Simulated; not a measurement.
# Is Hf2Ta in the C11b ordering a stable metal?

Question: is the lattice of Hf2Ta in the C11b ordering stable, and if so, what are its coupling constant and resistivity?

Calculated with an electronic-structure code; DFT LDA, scalar-relativistic, plane waves, PAW.

Report form: the programs' logs are mostly left out.

The structure was built from a prototype and need not be the compound's stable phase.

## Step 1: The starting structure

It takes space group I4/mmm (No. 139, tetragonal). Conventional cell: a = 3.477 Å, b = 3.477 Å, c = 10.430 Å, α = 90.00°, β = 90.00°, γ = 90.00°. Nearest to Ta lie 8 Hf at 3.01 Å. Nearest to Hf lie 4 Ta at 3.01 Å and 4 Hf at 3.01 Å. Farther neighbours are not listed.

## Step 2: Rough relaxation

Large forces or a large pressure at the start call for a first relaxation with loose thresholds.

input.yaml reads:

```yaml
crystal:
  lattice:
    - [3.47651, 0.0, 0.0]
    - [0.0, 3.47651, 0.0]
    - [1.73825, 1.73825, 5.21476]
  atoms:
    - { symbol: Ta, position: [0.0, 0.0, 0.0] }
    - { symbol: Hf, position: [0.66666667, 0.66666667, 0.66666667] }
    - { symbol: Hf, position: [0.33333333, 0.33333333, 0.33333333] }
kpoints:
  mp_grid: { grid: [6, 6, 6] }
hamiltonian:
  xc: lda
scf:
  occupations: { method: gaussian, width: 0.1 }
output:
  forces: true
  stress: true
  eigenvalues: true
relax:
  adjacent_minimum: "off"
  f_tol: 0.05
  max_steps: 80
  cell: { stress_tol: 0.5 }
```

Started as:

```bash
> dft run input.yaml --threads 4 --pin off --max-ram 8192MiB --backend cpu --events-out ev --progress --plain --runs-dir out
```

It took 5.8 s on 4 threads of Arm Neoverse V2, shared host; peak memory 0.42 GiB; 21 s of CPU time.

Relaxation path:

| step | energy less that of the first step (eV) | largest force component (eV/Å) | pressure (GPa) | volume (Å³) |
| --- | --- | --- | --- | --- |
| 1 | 0.0000 | 1.1887 | -10.96 | 63.03 |
| 2 | -0.1373 | 1.2567 | 11.73 | 54.65 |
| 3 | -0.3099 | 0.3571 | -1.42 | 58.48 |
| 4 | -0.3227 | 0.0483 | -0.79 | 58.42 |
| 5 | -0.3235 | 0.0288 | 0.07 | 58.07 |
| 6* | -0.3226 | 0.0294 | 0.06 | 58.07 |

Relaxation steps marked * repeat the geometry before them on a plane-wave basis chosen anew for their cell, so energy and pressure can jump there.

Forces are held to the 16 operations that the run works with; a distortion that breaks them can't arise in this run.

| conventional cell, symmetrised | before | after | change |
| --- | --- | --- | --- |
| a (Å) | 3.477 | 3.408 | -2.0 % |
| b (Å) | 3.477 | 3.408 | -2.0 % |
| c (Å) | 10.430 | 10.002 | -4.1 % |
| volume (Å³/atom) | 21.01 | 19.36 | -7.9 % |

The atoms that moved most (Å, as changes of fractional coordinates times the final cell):

| atom | dx | dy | dz | length |
| --- | --- | --- | --- | --- |
| Hf3 | 0.000 | 0.000 | -0.107 | 0.107 |
| Hf2 | 0.000 | 0.000 | 0.107 | 0.107 |

Final coordinates:

```
Ta Hf
1.0
     3.40770    0.00000    0.00000
     0.00000    3.40770    0.00000
     1.70385    1.70385    5.00102
Ta Hf
1 2
Direct
  0.00000 0.00000 0.00000
  0.65598 0.65598 0.68804
  0.34402 0.34402 0.31196
```

Numbers from this step:

* pressure: 0.05928 GPa
* volume per atom: 19.36 Å³
* metallic on mesh: yes
* gap on the k-mesh: 0 eV

The largest force is now 0.029 eV/Å and the largest stress component 0.25 GPa.

## Step 3: Relaxing cell and atoms

Lattice constant and positions set the bands and the force constants, so the cell is relaxed first.

input.yaml, the sections that differ from step 2:

```yaml
crystal:
  lattice:
    - [3.4077014359, 0.0, 1.6337e-06]
    - [0.0, 3.4077014359, 1.6337e-06]
    - [1.7038483204, 1.7038483204, 5.001017208]
  atoms:
    - { symbol: Ta, position: [0.0, 0.0, 0.0] }
    - { symbol: Hf, position: [0.6559824112, 0.6559824112, 0.6880351777] }
    - { symbol: Hf, position: [0.3440175888, 0.3440175888, 0.3119648223] }
kpoints:
  mp_grid: { grid: [10, 10, 10] }
relax:
  adjacent_minimum: "off"
  f_tol: 0.005
  max_steps: 80
  cell: { stress_tol: 0.05 }
# hamiltonian, scf, output: as in step 2
```

It took 13 s on 4 threads; peak memory 0.52 GiB; 51 s of CPU time.

The steps of the relaxation:

| step | energy less that of the first step (eV) | largest force component (eV/Å) | pressure (GPa) | volume (Å³) |
| --- | --- | --- | --- | --- |
| 1 | 0.0000 | 0.1095 | 0.08 | 58.07 |
| 2 | 0.0033 | 0.2473 | -0.12 | 57.93 |
| 3 | -0.0012 | 0.0030 | -0.01 | 58.04 |
| 4 | -0.0013 | 0.0013 | 0.04 | 58.03 |
| 5 | -0.0013 | 0.0013 | 0.04 | 58.03 |

The log counts 1 steps on a newly chosen plane-wave basis, not all of them marked here; energy and pressure can jump at such steps. Relaxation step 2 was tried and not accepted.

| conventional cell, symmetrised | before | after | change |
| --- | --- | --- | --- |
| a (Å) | 3.408 | 3.398 | -0.3 % |
| b (Å) | 3.408 | 3.398 | -0.3 % |
| c (Å) | 10.002 | 10.051 | +0.5 % |
| volume (Å³/atom) | 19.36 | 19.34 | -0.1 % |

The relaxed structure:

```cif
data_structure
_symmetry_space_group_name_H-M 'P 1'
_symmetry_Int_Tables_number 1
_cell_length_a 3.3981
_cell_length_b 3.3981
_cell_length_c 5.5702
_cell_angle_alpha 72.240
_cell_angle_beta 72.240
_cell_angle_gamma 90.000
_cell_volume 58.03
loop_
_atom_site_label
_atom_site_type_symbol
_atom_site_fract_x
_atom_site_fract_y
_atom_site_fract_z
_atom_site_occupancy
Ta1 Ta 0.00000 0.00000 0.00000 1
Hf2 Hf 0.65667 0.65667 0.68666 1
Hf3 Hf 0.34333 0.34333 0.31334 1
```

Numbers from this step:

```yaml
pressure: 0.03768 GPa
volume_per_atom: 19.34 Å³
```

The largest force is now 0.0013 eV/Å and the largest stress component 0.049 GPa.

## Step 4: Tight relaxation

Phonons are second derivatives about the minimum, so the remaining forces must be small: the thresholds are tightened.

input.yaml reads:

```yaml
crystal:
  lattice:
    - [3.3981090747, 0.0, 1.6291e-06]
    - [0.0, 3.3981090747, 1.6291e-06]
    - [1.6990521281, 1.6990521281, 5.0253308383]
  atoms:
    - { symbol: Ta, position: [0.0, 0.0, 0.0] }
    - { symbol: Hf, position: [0.6566716908, 0.6566716908, 0.6866566184] }
    - { symbol: Hf, position: [0.3433283092, 0.3433283092, 0.3133433816] }
kpoints:
  mp_grid: { grid: [8, 8, 8] }
hamiltonian:
  xc: lda
scf:
  occupations: { method: methfessel_paxton, width: 0.2 }
output:
  forces: true
  stress: true
  eigenvalues: true
relax:
  adjacent_minimum: "off"
  f_tol: 0.001
  max_steps: 60
  cell: { stress_tol: 0.01 }
```

Elapsed: 11 s, on 4 threads; peak memory 0.46 GiB.

The steps of the relaxation:

| step | energy less that of the first step (eV) | largest force component (eV/Å) | pressure (GPa) | volume (Å³) |
| --- | --- | --- | --- | --- |
| 1 | 0.0000 | 0.0072 | -0.08 | 58.03 |
| 2 | -0.0021 | 0.0270 | 0.14 | 57.94 |
| 3 | 0.0148 | 0.3783 | 0.71 | 57.52 |
| 4 | -0.0030 | 0.0206 | -0.22 | 58.09 |
| 5 | -0.0031 | 0.0023 | 0.03 | 57.96 |
| 6 | -0.0031 | 0.0006 | 0.00 | 57.98 |
| 7 | -0.0031 | 0.0006 | 0.00 | 57.98 |

The log counts 1 steps on a newly chosen plane-wave basis, not all of them marked here; energy and pressure can jump at such steps. Relaxation step 3 was tried and not accepted.

| conventional cell, symmetrised | before | after | change |
| --- | --- | --- | --- |
| a (Å) | 3.398 | 3.367 | -0.9 % |
| b (Å) | 3.398 | 3.367 | -0.9 % |
| c (Å) | 10.051 | 10.229 | +1.8 % |
| volume (Å³/atom) | 19.34 | 19.33 | -0.1 % |

The relaxed structure:

```xyz
3
Lattice="3.3668 0.0000 0.0000 0.0000 3.3668 0.0000 1.6834 1.6834 5.1146" Properties=species:S:1:pos:R:3 pbc="T T T"
Ta    0.0000    0.0000    0.0000
Hf    3.3668    3.3668    3.5131
Hf    1.6834    1.6834    1.6015
```

Numbers from this step:

| Property | Result |
| --- | --- |
| pressure | -0.001461 GPa |
| volume per atom | 19.33 Å³ |

The largest force is now 6.1e-4 eV/Å and the largest stress component 0.0030 GPa, small enough for phonons.

## Step 5: Lattice stability: q 2×2×2, k 6×6×6

Couplings are defined for a stable lattice alone, so phonons come first.

input.yaml reads:

```yaml
crystal:
  lattice:
    - [3.3668473677, 0.0, 1.6141e-06]
    - [0.0, 3.3668473677, 1.6141e-06]
    - [1.6834212318, 1.6834212318, 5.1146079316]
  atoms:
    - { symbol: Ta, position: [0.0, 0.0, 0.0] }
    - { symbol: Hf, position: [0.6565653429, 0.6565653429, 0.6868693142] }
    - { symbol: Hf, position: [0.3434346571, 0.3434346571, 0.3131306858] }
kpoints:
  mp_grid: { grid: [6, 6, 6] }
hamiltonian:
  xc: lda
scf:
  occupations: { method: methfessel_paxton, width: 0.2 }
output:
  eigenvalues: true
phonons:
  method: dfpt
  qmesh: [2, 2, 2]
  temperatures: { t_max: 1000, t_step: 50 }
  qpath:
    path:
      - [[0.0, 0.0, 0.0], [0.5, 0.5, 0.5], [0.5, 0.5, 0.75], [0.5, 0.0, 0.5], [0.0, 0.0, 0.0], [0.0, 0.0, 0.5], [0.44583329, 0.0, 0.72291665]]
      - [[0.55416671, 0.0, 0.27708335], [0.0, 0.0, 0.0]]
      - [[0.5, 0.5, 0.5], [0.55416671, 0.44583329, 0.5]]
      - [[0.44583329, 0.44583329, 0.94583329], [0.0, 0.0, 0.5]]
    npoints: 10
```

Wall time 70 s (4 threads); peak memory 0.96 GiB.

This step gave:

```yaml
share_of_imaginary_modes_in_the_plain_interpolation_between_solved_wavevectors: 0.1352
highest_frequency_solved_or_plainly_interpolated: 141.5 cm⁻¹
```

Solved on the 2×2×2 mesh alone; all other wavevectors are interpolated. Phonon branches along the path, in cm⁻¹:

| point | branch 1 | branch 2 | branch 3 | branch 4 | branch 5 | branch 6 | branch 7 | branch 8 | branch 9 |
| --- | --- | --- | --- | --- | --- | --- | --- | --- | --- |
| Γ | 0 | 0 | 0 | 104 | 110 | 110 | 130 | 138 | 138 |
| halfway | -22 | 16 | 63 | 75 | 76 | 84 | 105 | 122 | 125 |
| X | -64 | -40 | -32 | -20 | 23 | 88 | 98 | 104 | 105 |
| halfway | -62 | -36 | -30 | -21 | 16 | 81 | 102 | 104 | 104 |
| P | -60 | -28 | -28 | -20 | -20 | 76 | 104 | 104 | 105 |
| halfway | -69 | 31 | 44 | 65 | 76 | 81 | 90 | 110 | 117 |
| N | -66 | 50 | 52 | 85 | 94 | 102 | 104 | 109 | 122 |
| halfway | 21 | 46 | 46 | 68 | 98 | 104 | 113 | 129 | 136 |
| Γ | 0 | 0 | 0 | 104 | 110 | 110 | 130 | 138 | 138 |
| halfway | 27 | 27 | 47 | 95 | 95 | 101 | 130 | 140 | 140 |
| M | 55 | 55 | 68 | 68 | 74 | 92 | 131 | 142 | 142 |
| halfway | -30 | 6 | 69 | 76 | 91 | 100 | 122 | 130 | 132 |
| S | -68 | -33 | 88 | 92 | 95 | 101 | 104 | 107 | 115 |
| jump to S0 | -68 | -33 | 88 | 92 | 95 | 101 | 104 | 107 | 115 |
| halfway | 36 | 48 | 53 | 55 | 88 | 106 | 115 | 127 | 134 |
| Γ | 0 | 0 | 0 | 104 | 110 | 110 | 130 | 138 | 138 |
| jump to X | -64 | -40 | -32 | -20 | 23 | 88 | 98 | 104 | 105 |
| halfway | -66 | -36 | -31 | -16 | 25 | 88 | 96 | 105 | 105 |
| R | -68 | -30 | -21 | 14 | 29 | 89 | 92 | 106 | 108 |
| jump to G | -68 | -30 | -21 | 14 | 29 | 89 | 92 | 106 | 108 |
| halfway | -54 | 36 | 48 | 68 | 86 | 104 | 113 | 115 | 129 |
| M | 55 | 55 | 68 | 68 | 74 | 92 | 131 | 142 | 142 |

Lowest modes at the softest wavevector of the mesh. Modes at q = (0.500, 0.000, 0.500), with each element's share of the kinetic energy (negative means imaginary):

| mode | frequency (cm⁻¹) | Ta % | Hf % |
| --- | --- | --- | --- |
| 1 | -66.2 | 55 | 45 |
| 2 | 50.3 | 75 | 25 |
| 3 | 51.8 | 0 | 100 |
| 4 | 85.4 | 0 | 100 |
| 5 | 94.0 | 8 | 92 |
| 6 | 101.7 | 25 | 75 |

Displacements in mode 1 (-66.2 cm⁻¹), the largest set to 1, in the home cell:
```
Ta1 0.43 0.00 1.00
Hf2 0.57 0.00 0.41
Hf3 0.57 0.00 0.41
```

Displacements in mode 2 (50.3 cm⁻¹), the largest set to 1, in the home cell:
```
Ta1  1.00  0.00 -0.58
Hf2 -0.18  0.00  0.43
Hf3 -0.18  0.00  0.43
```

Among the solved wavevectors the lowest mode, translations apart, is -66.2 cm⁻¹, imaginary.

## Step 6: Phonons by linear response: q 2×2×2, k 8×8×8

An imaginary mode on so few k-points may come from the sampling, so the phonons are repeated with another k mesh.

input.yaml, as its differences from that of step 5:

```diff
@@ -10,3 +10,3 @@
 kpoints:
-  mp_grid: { grid: [6, 6, 6] }
+  mp_grid: { grid: [8, 8, 8] }
 hamiltonian:
```

The mesh is denser.

It took 2.5 min on 4 threads; peak memory 1.6 GiB; 9.6 min of CPU time.

Numbers from this step:

```yaml
share_of_imaginary_modes_in_the_plain_interpolation_between_solved_wavevectors: 0.0828
highest_frequency_solved_or_plainly_interpolated: 145.1 cm⁻¹
```

Solved on the 2×2×2 mesh alone; all other wavevectors are interpolated. Phonon branches along the path, in cm⁻¹:

| point | branch 1 | branch 2 | branch 3 | branch 4 | branch 5 | branch 6 | branch 7 | branch 8 | branch 9 |
| --- | --- | --- | --- | --- | --- | --- | --- | --- | --- |
| Γ | 0 | 0 | 0 | 111 | 113 | 113 | 129 | 129 | 145 |
| halfway | 26 | 30 | 73 | 85 | 90 | 91 | 107 | 120 | 128 |
| X | -59 | 17 | 36 | 51 | 62 | 99 | 114 | 115 | 117 |
| halfway | -58 | 22 | 42 | 46 | 60 | 95 | 114 | 117 | 118 |
| P | -56 | 35 | 35 | 53 | 53 | 92 | 115 | 115 | 119 |
| halfway | -58 | 52 | 64 | 75 | 82 | 93 | 100 | 117 | 120 |
| N | -56 | 58 | 72 | 92 | 93 | 98 | 106 | 114 | 121 |
| halfway | 34 | 52 | 58 | 73 | 102 | 105 | 115 | 126 | 136 |
| Γ | 0 | 0 | 0 | 111 | 113 | 113 | 129 | 129 | 145 |
| halfway | 24 | 24 | 46 | 94 | 94 | 111 | 134 | 134 | 142 |
| M | 53 | 53 | 65 | 65 | 74 | 103 | 135 | 135 | 139 |
| halfway | -21 | 33 | 73 | 73 | 88 | 100 | 128 | 128 | 132 |
| S | -59 | 18 | 90 | 94 | 96 | 104 | 108 | 111 | 112 |
| jump to S0 | -59 | 18 | 90 | 94 | 96 | 104 | 108 | 111 | 112 |
| halfway | 48 | 56 | 59 | 67 | 95 | 107 | 116 | 125 | 132 |
| Γ | 0 | 0 | 0 | 111 | 113 | 113 | 129 | 129 | 145 |
| jump to X | -59 | 17 | 36 | 51 | 62 | 99 | 114 | 115 | 117 |
| halfway | -60 | 21 | 38 | 51 | 62 | 99 | 111 | 117 | 118 |
| R | -61 | 30 | 44 | 52 | 61 | 100 | 108 | 118 | 118 |
| jump to G | -61 | 30 | 44 | 52 | 61 | 100 | 108 | 118 | 118 |
| halfway | -45 | 54 | 64 | 68 | 85 | 104 | 110 | 124 | 131 |
| M | 53 | 53 | 65 | 65 | 74 | 103 | 135 | 135 | 139 |

Lowest modes at the softest wavevector of the mesh. The modes at q = (0.500, 0.500, 0.000) (shares of kinetic energy by element, %) (negative means imaginary):

| mode | frequency (cm⁻¹) | Ta % | Hf % |
| --- | --- | --- | --- |
| 1 | -59.3 | 90 | 10 |
| 2 | 17.3 | 46 | 54 |
| 3 | 35.5 | 0 | 100 |
| 4 | 50.7 | 0 | 100 |
| 5 | 61.9 | 55 | 45 |
| 6 | 99.0 | 10 | 90 |

Displacements in mode 1 (-59.3 cm⁻¹), the largest set to 1, in the home cell:
```
Ta1  0.00  0.00  1.00
Hf2  0.00  0.00 -0.23
Hf3  0.00  0.00 -0.23
```

Displacements in mode 3 (35.5 cm⁻¹), the largest set to 1, in the home cell:
```
Ta1  0.00  0.00  0.00
Hf2  1.00  1.00  0.00
Hf3 -1.00 -1.00  0.00
```

Phonopy on the run's constants, 17x17x11 mesh, Gaussian sigma 2.0 cm⁻¹. Table of modes by wavenumber; read off at these points; values in 1/cm⁻¹/cell:

| wavenumber (cm⁻¹) | Hf | Ta |
| --- | --- | --- |
| -70.0 | 8.0e-6 | 1.2e-5 |
| -65.0 | 0.00168 | 0.00328 |
| -60.0 | 0.0125 | 0.0252 |
| -57.4 | 0.016 | 0.0303 |
| -55.0 | 0.0141 | 0.0232 |
| -50.0 | 0.00655 | 0.00961 |
| -45.0 | 0.00585 | 0.00805 |
| -40.0 | 0.00418 | 0.00537 |
| -35.0 | 0.00262 | 0.00356 |
| -30.0 | 0.00316 | 0.00373 |
| -25.0 | 0.00299 | 0.00336 |
| -20.0 | 0.0014 | 0.00168 |
| -15.0 | 0.00106 | 0.00134 |
| -10.0 | 9.9e-4 | 0.00116 |
| -5.0 | 0.00105 | 0.00117 |
| 0.0 | 7.4e-4 | 5.9e-4 |
| 5.0 | 0.00239 | 0.00181 |
| 10.0 | 0.00346 | 0.00246 |
| 15.0 | 0.00510 | 0.00386 |
| 20.0 | 0.00690 | 0.00519 |
| 25.0 | 0.00986 | 0.00722 |
| 30.0 | 0.0134 | 0.0108 |
| 35.0 | 0.0180 | 0.0140 |
| 40.0 | 0.0229 | 0.0181 |
| 45.0 | 0.0293 | 0.0239 |
| 50.0 | 0.0275 | 0.0238 |
| 55.0 | 0.0221 | 0.0154 |
| 60.0 | 0.0282 | 0.0175 |
| 65.0 | 0.0429 | 0.0171 |
| 70.0 | 0.0547 | 0.0121 |
| 75.0 | 0.0615 | 0.0129 |
| 80.0 | 0.0652 | 0.0146 |
| 85.0 | 0.0794 | 0.0176 |
| 90.0 | 0.0889 | 0.0182 |
| 92.1 | 0.0917 | 0.0180 |
| 95.0 | 0.0841 | 0.0167 |
| 100.0 | 0.0819 | 0.0182 |
| 102.3 | 0.0975 | 0.0214 |
| 105.0 | 0.0860 | 0.0226 |
| 110.0 | 0.0433 | 0.0197 |
| 115.0 | 0.0554 | 0.0532 |
| 117.0 | 0.0735 | 0.0658 |
| 118.5 | 0.0810 | 0.0648 |
| 120.0 | 0.0786 | 0.0582 |
| 125.0 | 0.0482 | 0.0383 |
| 130.0 | 0.0381 | 0.0269 |
| 135.0 | 0.0250 | 0.0131 |
| 140.0 | 0.0155 | 0.00474 |
| 145.0 | 0.00376 | 4.6e-4 |
| 150.0 | 4.3e-5 | 0 |
| 155.0 | 0 | 0 |

No LO-TO term; unit eigenvectors of the mass-weighted matrix. Modes at Γ, with each element's share of the kinetic energy:

| mode | frequency (cm⁻¹) | symmetry | Ta % | Hf % |
| --- | --- | --- | --- | --- |
| 1 | 0.0 | unnamed | 34 | 66 |
| 2 | 0.0 | unnamed | 34 | 66 |
| 3 | 0.0 | unnamed | 34 | 66 |
| 4 | 111.4 | A2u | 66 | 34 |
| 5 | 113.4 | Eg | 0 | 100 |
| 6 | 113.4 | Eg | 0 | 100 |
| 7 | 128.8 | Eu | 66 | 34 |
| 8 | 128.8 | Eu | 66 | 34 |
| 9 | 145.1 | A1g | 0 | 100 |

Displacements in mode 4 (111.4 cm⁻¹), the largest set to 1:
```
Ta1  0.00  0.00  1.00
Hf2  0.00  0.00 -0.51
Hf3  0.00  0.00 -0.51
```

Displacements in mode 5 (113.4 cm⁻¹), the largest set to 1:
```
Ta1  0.00  0.00  0.00
Hf2  1.00 -1.00  0.00
Hf3 -1.00  1.00  0.00
```

Among the solved wavevectors the lowest mode, translations apart, is -59.3 cm⁻¹, imaginary.

Between step 5 and this run (k-mesh 8×8×8) the value for the highest frequency, solved or plainly interpolated moves from 142 cm⁻¹ to 145 cm⁻¹ (+3 %).

## Step 7: Lattice stability: Fermi–Dirac smearing of 0.3 eV

The phonons are repeated on the same meshes with a wide Fermi–Dirac smearing, to see whether the soft mode comes from sharp features of the Fermi surface.

input.yaml, as its differences from that of step 6:

```diff
@@ -14,3 +14,3 @@
 scf:
-  occupations: { method: methfessel_paxton, width: 0.2 }
+  occupations: { method: fermi_dirac, width: 0.3 }
 output:
```

Run time: 2.6 min. Hardware: 4 threads; peak memory 1.7 GiB; 10 min of CPU time.

This step gave:

| Quantity | Value |
| --- | --- |
| zero point energy | 0.05364 eV/cell |
| share of imaginary modes in the plain interpolation between solved wavevectors | 0.0017 |
| highest frequency, solved or plainly interpolated | 150.3 cm⁻¹ |
| Debye temperature (second moment) | 189 K |

Solved on the 2×2×2 mesh alone; all other wavevectors are interpolated. Phonon branches along the path, in cm⁻¹:

| point | branch 1 | branch 2 | branch 3 | branch 4 | branch 5 | branch 6 | branch 7 | branch 8 | branch 9 |
| --- | --- | --- | --- | --- | --- | --- | --- | --- | --- |
| Γ | 0 | 0 | 0 | 116 | 116 | 127 | 139 | 139 | 139 |
| halfway | 36 | 66 | 80 | 94 | 94 | 112 | 124 | 132 | 136 |
| X | 36 | 60 | 70 | 81 | 97 | 113 | 115 | 121 | 130 |
| halfway | 39 | 56 | 72 | 84 | 95 | 107 | 119 | 123 | 128 |
| P | 47 | 47 | 74 | 90 | 90 | 104 | 121 | 126 | 126 |
| halfway | 45 | 63 | 73 | 98 | 102 | 107 | 114 | 127 | 131 |
| N | 22 | 77 | 82 | 97 | 103 | 119 | 121 | 125 | 132 |
| halfway | 42 | 52 | 70 | 84 | 112 | 113 | 130 | 135 | 146 |
| Γ | 0 | 0 | 0 | 116 | 116 | 127 | 139 | 139 | 139 |
| halfway | 29 | 29 | 48 | 97 | 97 | 118 | 142 | 146 | 146 |
| M | 60 | 60 | 67 | 67 | 78 | 101 | 145 | 150 | 150 |
| halfway | 31 | 50 | 78 | 81 | 100 | 111 | 136 | 139 | 144 |
| S | -8 | 56 | 100 | 102 | 108 | 116 | 122 | 122 | 129 |
| jump to S0 | -8 | 56 | 100 | 102 | 108 | 116 | 122 | 122 | 129 |
| halfway | 55 | 57 | 70 | 82 | 104 | 115 | 132 | 133 | 144 |
| Γ | 0 | 0 | 0 | 116 | 116 | 127 | 139 | 139 | 139 |
| jump to X | 36 | 60 | 70 | 81 | 97 | 113 | 115 | 121 | 130 |
| halfway | 38 | 60 | 69 | 81 | 98 | 113 | 113 | 122 | 130 |
| R | 44 | 61 | 66 | 81 | 100 | 110 | 114 | 124 | 130 |
| jump to G | 44 | 61 | 66 | 81 | 100 | 110 | 114 | 124 | 130 |
| halfway | 31 | 65 | 70 | 80 | 106 | 116 | 123 | 130 | 144 |
| M | 60 | 60 | 67 | 67 | 78 | 101 | 145 | 150 | 150 |

Lowest modes at the softest wavevector of the mesh. The modes at q = (0.500, 0.000, 0.000) (shares of kinetic energy by element, %):

| mode | frequency (cm⁻¹) | Ta % | Hf % |
| --- | --- | --- | --- |
| 1 | 22.0 | 51 | 49 |
| 2 | 76.9 | 71 | 29 |
| 3 | 82.2 | 0 | 100 |
| 4 | 97.0 | 0 | 100 |
| 5 | 103.1 | 17 | 83 |
| 6 | 119.0 | 83 | 17 |

Displacements in mode 1 (22.0 cm⁻¹), the largest set to 1, in the home cell:
```
Ta1 -0.41  0.00  1.00
Hf2 -0.64  0.00  0.40
Hf3  0.64  0.00 -0.40
```

Displacements in mode 6 (119.0 cm⁻¹), the largest set to 1, in the home cell:
```
Ta1  0.00  1.00  0.00
Hf2  0.00  0.32  0.00
Hf3  0.00 -0.32  0.00
```

Among the solved wavevectors the lowest mode, translations apart, is 22 cm⁻¹, so these are real on this k mesh.

Between step 6 and this run (occupations Fermi-Dirac and smearing width 0.3 eV) the value for the highest frequency, solved or plainly interpolated moves from 145 cm⁻¹ to 150 cm⁻¹ (+4 %).

## Step 8: What came out

| Quantity | Value |
| --- | --- |
| phonon run of the rows without a label of their own | LDA, q 2×2×2, k 8×8×8 |
| softest mode on the q mesh | -59.3 cm⁻¹ at q = (0.5, 0.5, 0) |
| highest frequency, solved or plainly interpolated | 145 cm⁻¹ |

The lattice is dynamically unstable at this level: a mode at q = (0.5, 0.5, 0) is imaginary, 59.3i cm⁻¹, so no harmonic coupling constant or resistivity is defined for this structure. These meshes are coarse, and single modes of a metal can move by tens of cm⁻¹ with the k mesh. Spin–orbit coupling, left out here, matters for Hf and Ta. The structure was built by hand as an ordered model, and its stability against other phases was not tested.

[Logs are printed without paths, hosts, clocks, repeated set-up lines and the standing remarks that a program may print on its own settings, such as how far it seeks lower states.]

[Hosts, paths, dates, database ids (printed as entryN), source tags and the programs' standing remarks are cut or masked in the printed files.]
